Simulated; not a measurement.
## CaH2S2 (built on the sites of a database entry of CaH2O2): phonon inputs changed

Wanted: the effect of changed and faulty phonon settings on CaH2S2 (built on the sites of a database entry of CaH2O2).

Program: an electronic-structure code. Level of theory: DFT PBEsol, scalar-relativistic, plane waves, PAW. Results are calculated unless marked as measured.

Most raw output is cut from this account.

The structure was built from a prototype and need not be the compound's stable phase.

### Step 1. Set-up

It takes space group P-3m1 (No. 164, trigonal). Conventional cell: a = 4.324 Å, b = 4.324 Å, c = 5.785 Å, α = 90.00°, β = 90.00°, γ = 120.00°. Ca has 6 S at 2.82 Å nearest. Nearest to H lie 1 S at 1.36 Å. Nearest to S lie 1 H at 1.36 Å and 3 Ca at 2.82 Å. Farther neighbours and most contacts between anions are not listed.

### Step 2. Zone-centre response

The cell comes from relaxations at this level that are not shown. The zone centre comes first: it holds the modes that light can see, as far as symmetry allows. The response to a homogeneous field gives the Born charges and the dielectric tensor, and its change with displacement the Raman tensors.

input.yaml reads:

```yaml
crystal:
  lattice:
    - [4.3236979803, 0.0, 0.0]
    - [-2.1618489902, 3.7444322892, 0.0]
    - [0.0, 0.0, 5.7849619197]
  atoms:
    - { symbol: Ca, position: [0.0, 0.0, 0.0] }
    - { symbol: H, position: [0.3333333333, 0.6666666667, 0.5379721974] }
    - { symbol: H, position: [0.6666666667, 0.3333333333, 0.4620278026] }
    - { symbol: S, position: [0.3333333333, 0.6666666667, 0.7727854978] }
    - { symbol: S, position: [0.6666666667, 0.3333333333, 0.2272145022] }
kpoints:
  mp_grid: { grid: [6, 6, 4] }
hamiltonian:
  xc: pbesol
scf:
  occupations: { method: fixed }
output:
  eigenvalues: true
phonons:
  method: dfpt
  dielectric: true
  rigid_motions: translations
  raman: true
```

On the command line:

```console
$ dft run input.yaml --threads 8 --pin off --max-ram 14336MiB --backend cpu --events-out ev --progress --plain --runs-dir out
```

The job ended after 57 s (8 threads of Intel Xeon Platinum 8375C at 2.90GHz (Ice Lake), shared host; peak memory 1.8 GiB).

This step gave:

```
gap on the k-mesh                                       : 3.222 eV
volume per atom                                         : 18.73 Å³
sum-rule residual before enforcement                    : 1.23e-4 eV/Å²
miss of the charge sum rule                             : 5.23e-4 e
estimated error of the dielectric tensor                : 0.008802
estimated error of the Born charges                     : 0.01086 e
point group                                             : -3m
highest optical mode at the zone centre (no LO-TO term) : 2563 cm⁻¹
lowest optical zone-centre mode                         : 153.5 cm⁻¹
mean high-frequency dielectric constant                 : 3.692
largest Born charge (third of the trace)                : 2.218 e
mean static dielectric constant                         : 5.857
top of the zone-centre spectrum with the field          : 2568 cm⁻¹
```

Without the LO-TO term. Patterns of degenerate modes are one choice out of their space. Modes at Γ, with each element's share of the kinetic energy:

| mode | frequency (cm⁻¹) | symmetry | Ca % | H % | S % |
| --- | --- | --- | --- | --- | --- |
| 1 | 0.0 | acoustic | 38 | 2 | 60 |
| 2 | 0.0 | acoustic | 38 | 2 | 60 |
| 3 | 0.0 | acoustic | 38 | 2 | 60 |
| 4 | 153.5 | Eg | 0 | 1 | 99 |
| 5 | 153.5 | Eg | 0 | 1 | 99 |
| 6 | 202.6 | A1g | 0 | 3 | 97 |
| 7 | 205.8 | Eu | 34 | 56 | 11 |
| 8 | 205.8 | Eu | 34 | 56 | 11 |
| 9 | 226.5 | A2u | 62 | 1 | 37 |
| 10 | 250.2 | Eu | 29 | 42 | 29 |
| 11 | 250.2 | Eu | 29 | 42 | 29 |
| 12 | 464.6 | Eg | 0 | 99 | 1 |
| 13 | 464.6 | Eg | 0 | 99 | 1 |
| 14 | 2557.4 | A1g | 0 | 97 | 3 |
| 15 | 2562.7 | A2u | 0 | 97 | 3 |

Displacements in mode 4 (153.5 cm⁻¹), the largest set to 1:
```
Ca1  0.00  0.00  0.00
H2   0.45 -0.58  0.00
H3  -0.45  0.58  0.00
S4   0.79 -1.00  0.00
S5  -0.79  1.00  0.00
```

Displacements in mode 14 (2557.4 cm⁻¹), the largest set to 1:
```
Ca1  0.00  0.00  0.00
H2   0.00  0.00 -1.00
H3   0.00  0.00  1.00
S4   0.00  0.00  0.03
S5   0.00  0.00 -0.03
```

Before it was imposed, the acoustic sum rule was missed by 1.2e-4 eV/Å² and the charge sum rule by 5.2e-4 e. Small misses are needed for a sound result but don't prove that mesh and cutoff are converged. The lowest optical mode is real, 154 cm⁻¹.

### Step 3. The dispersion

Stability and thermal properties need the whole zone. Linear response on a 3×3×2 q mesh gives force constants as far as a supercell of that size would, and the tensors from the zone-centre run are typed in so that the long-range dipole term is interpolated apart.

input.yaml, the sections that differ from step 2:

```yaml
phonons:
  method: dfpt
  qmesh: [3, 3, 2]
  temperatures: { t_max: 1000, t_step: 50 }
  qpath:
    path:
      - [[0.0, 0.0, 0.0], [0.5, 0.0, 0.0], [0.33333333, 0.33333333, 0.0], [0.0, 0.0, 0.0], [0.0, 0.0, 0.5], [0.5, 0.0, 0.5], [0.33333333, 0.33333333, 0.5], [0.0, 0.0, 0.5]]
      - [[0.5, 0.0, 0.5], [0.5, 0.0, 0.0]]
      - [[0.33333333, 0.33333333, 0.5], [0.33333333, 0.33333333, 0.0]]
    npoints: 10
  non_analytic_term:
    high_frequency_dielectric_tensor: [[3.7917, 0.0, 0.0], [0.0, 3.7917, 0.0], [0.0, 0.0, 3.4933]]
    born_effective_charges:
      - { species: Ca, tensor: [[2.446, 0.0, 0.0], [0.0, 2.446, 0.0], [0.0, 0.0, 1.761]] }
      - { species: H, tensor: [[0.1171, 0.0, 0.0], [0.0, 0.1171, 0.0], [0.0, 0.0, 0.2646]] }
      - { species: H, tensor: [[0.1171, 0.0, 0.0], [0.0, 0.1171, 0.0], [0.0, 0.0, 0.2646]] }
      - { species: S, tensor: [[-1.3401, 0.0, 0.0], [0.0, -1.3401, 0.0], [0.0, 0.0, -1.1451]] }
      - { species: S, tensor: [[-1.3401, 0.0, 0.0], [0.0, -1.3401, 0.0], [0.0, 0.0, -1.1451]] }
    source: "zone-centre run at this cell"
# crystal, kpoints, hamiltonian, scf, output: as in step 2
```

Wall time 38 s (8 threads); peak memory 0.77 GiB.

This step gave:

```
sum-rule residual before enforcement                       : 6.20e-5 eV/Å²
lowest frequency on the path                               : 0 cm⁻¹
highest frequency on the path or at a solved wavevector    : 2568 cm⁻¹
mean frequency                                             : 535.7 cm⁻¹
Debye temperature (second moment)                          : 1792 K
logarithmic mean frequency                                 : 261.3 cm⁻¹
lowest mode on the q mesh (acoustic modes at Γ apart)      : 26.09 cm⁻¹
zero-point energy per atom                                 : 99.63 meV
heat capacity at 300 K                                     : 19.23 J/(mol atoms K)
vibrational entropy at 300 K                               : 25.61 J/(mol atoms K)
edges of the widest gap between branches, on path and mesh : 519.4, 2556 cm⁻¹
```

Frequencies (cm⁻¹) solved at each irreducible wavevector; negative means imaginary. Frequencies by wavevector, by row:

| q in reciprocal lattice units | star | mode 1 | mode 2 | mode 3 | mode 4 | mode 13 | mode 14 | mode 15 |
| --- | --- | --- | --- | --- | --- | --- | --- | --- |
| 0 0 0 | 1 | 0 | 0 | 0 | 153.5 | 464.6 | 2557 | 2563 |
| 0 0 -0.5 | 1 | 34.8 | 34.8 | 62.7 | 148.4 | 394.7 | 2560 | 2565 |
| 0 0.3333 0 | 6 | 48.3 | 52.2 | 115 | 149.9 | 481.4 | 2557 | 2559 |
| 0 0.3333 -0.5 | 6 | 34.9 | 56.3 | 112.2 | 156.7 | 452.6 | 2558 | 2558 |
| 0.3333 0.3333 0 | 2 | 26.1 | 115.9 | 115.9 | 152.5 | 519.4 | 2557 | 2557 |
| 0.3333 0.3333 -0.5 | 2 | 71.2 | 112.9 | 112.9 | 155.6 | 436.5 | 2557 | 2557 |

Symmetry leaves 6 wavevectors to solve. The lowest mode among them, the acoustic zeros apart, lies at q = (0.333, 0.333, 0) and is real, 26.1 cm⁻¹.

### Step 4. Test: Raman by displacements

The change under test: Raman by displacements. Against the base run the input also has its own field response in place of the typed tensors and a cap on SCF iterations.

input.yaml, the sections that differ from step 3:

```yaml
scf:
  occupations: { method: fixed }
  max_iter: 80
phonons:
  method: fd
  dielectric: true
  rigid_motions: translations
  supercell: [1, 1, 1]
  raman: true
# crystal, kpoints, hamiltonian, output: as in step 3
```

Wall time 0.02 s (8 threads); peak memory 0.043 GiB.

The input was rejected at the start.

The program's message: “Error: invalid value for `phonons.raman`: set with method: fd — Raman tensors are formed of the response to a field inside a basis, which finite displacements do not solve; remove raman or use method: …”

The fault put into the input: Raman tensors asked of finite displacements.

### Step 5. Test: SCF threshold 1e-07 eV

The change under test: SCF threshold 1e-07 eV. Left out, the threshold of a response run is 1e-10 eV or tighter, since second derivatives need a tighter ground state than energies do; the typed value is looser. Against the base run the input also has a 2×2×2 q mesh and its own field response in place of the typed tensors.

input.yaml, the sections that differ from step 4:

```yaml
scf:
  occupations: { method: fixed }
  convergence: { dr2_threshold: 1.0e-07 }
phonons:
  method: dfpt
  dielectric: true
  rigid_motions: translations
  qmesh: [2, 2, 2]
  temperatures: { t_max: 1000, t_step: 50 }
  qpath:
    path:
      - [[0.0, 0.0, 0.0], [0.5, 0.0, 0.0], [0.33333333, 0.33333333, 0.0], [0.0, 0.0, 0.0], [0.0, 0.0, 0.5], [0.5, 0.0, 0.5], [0.33333333, 0.33333333, 0.5], [0.0, 0.0, 0.5]]
      - [[0.5, 0.0, 0.5], [0.5, 0.0, 0.0]]
      - [[0.33333333, 0.33333333, 0.5], [0.33333333, 0.33333333, 0.0]]
    npoints: 10
# crystal, kpoints, hamiltonian, output: as in step 4
```

Run time: 31 s. Hardware: 8 threads; peak memory 0.74 GiB; 3.6 min of CPU time.

Numbers from this step:

| Item | Value |
| --- | --- |
| sum-rule residual before enforcement | 0.004075 eV/Å² |
| miss of the charge sum rule | 0.001030 e |
| estimated error of the dielectric tensor | 0.009205 |
| estimated error of the Born charges | 0.02066 e |
| mean frequency | 535.8 cm⁻¹ |
| logarithmic mean frequency | 262.2 cm⁻¹ |
| largest Born charge (third of the trace) | 2.217 e |
| mean static dielectric constant | 5.856 |
| lowest mode on the q mesh (acoustic modes at Γ apart) | 33.74 cm⁻¹ |
| zero-point energy per atom | 99.64 meV |
| vibrational entropy at 300 K | 25.53 J/(mol atoms K) |
| edges of the widest gap between branches, on path and mesh | 509.1, 2557 cm⁻¹ |

Frequencies (cm⁻¹) solved at each irreducible wavevector; negative means imaginary. Frequencies by wavevector, by row:

| q in reciprocal lattice units | star | mode 1 | mode 2 | mode 3 | mode 4 | mode 13 | mode 14 | mode 15 |
| --- | --- | --- | --- | --- | --- | --- | --- | --- |
| 0 0 0 | 1 | 0 | 0 | 0 | 153.5 | 464.6 | 2557 | 2563 |
| 0 0 -0.5 | 1 | 34.8 | 34.8 | 62.7 | 148.4 | 394.7 | 2560 | 2565 |
| 0 -0.5 0 | 3 | 55.5 | 62 | 132.2 | 145.1 | 486.3 | 2557 | 2558 |
| 0 -0.5 -0.5 | 3 | 33.7 | 60.8 | 131 | 156.8 | 462.7 | 2557 | 2558 |

Without the LO-TO term. Patterns of degenerate modes are one choice out of their space. Modes at Γ, with each element's share of the kinetic energy:

(Unchanged from step 2.)

With SCF threshold 1e-07 eV the modes at Γ move by less than 0.1 cm⁻¹.

### Step 6. What came out

```json
{"highest optical mode at the zone centre (no LO-TO term), base": "2563 cm⁻¹", "lowest optical zone-centre mode, base": "154 cm⁻¹", "highest optical mode at the zone centre (no LO-TO term), SCF threshold 1e-07 eV": "2563 cm⁻¹", "lowest optical zone-centre mode, SCF threshold 1e-07 eV": "154 cm⁻¹"}
```

What this shows: With Raman by displacements the run was refused at the start: Raman tensors asked of finite displacements. With SCF threshold 1e-07 eV the modes at Γ move by less than 0.1 cm⁻¹. The program warns that the interpolation holds no quadrupole term, so branches close to Γ can be off in this crystal. The starting cell was built on a prototype and not taken from a measurement, so the phase need not exist. These are harmonic frequencies at zero temperature: anharmonic shifts, linewidths and thermal expansion are left out.

[Logs are printed without paths, hosts, clocks, repeated set-up lines and the standing remarks that a program may print on its own settings, such as how far it seeks lower states.]

[Hosts, paths, dates, database ids (printed as entryN), source tags and the programs' standing remarks are cut or masked in the printed files.]
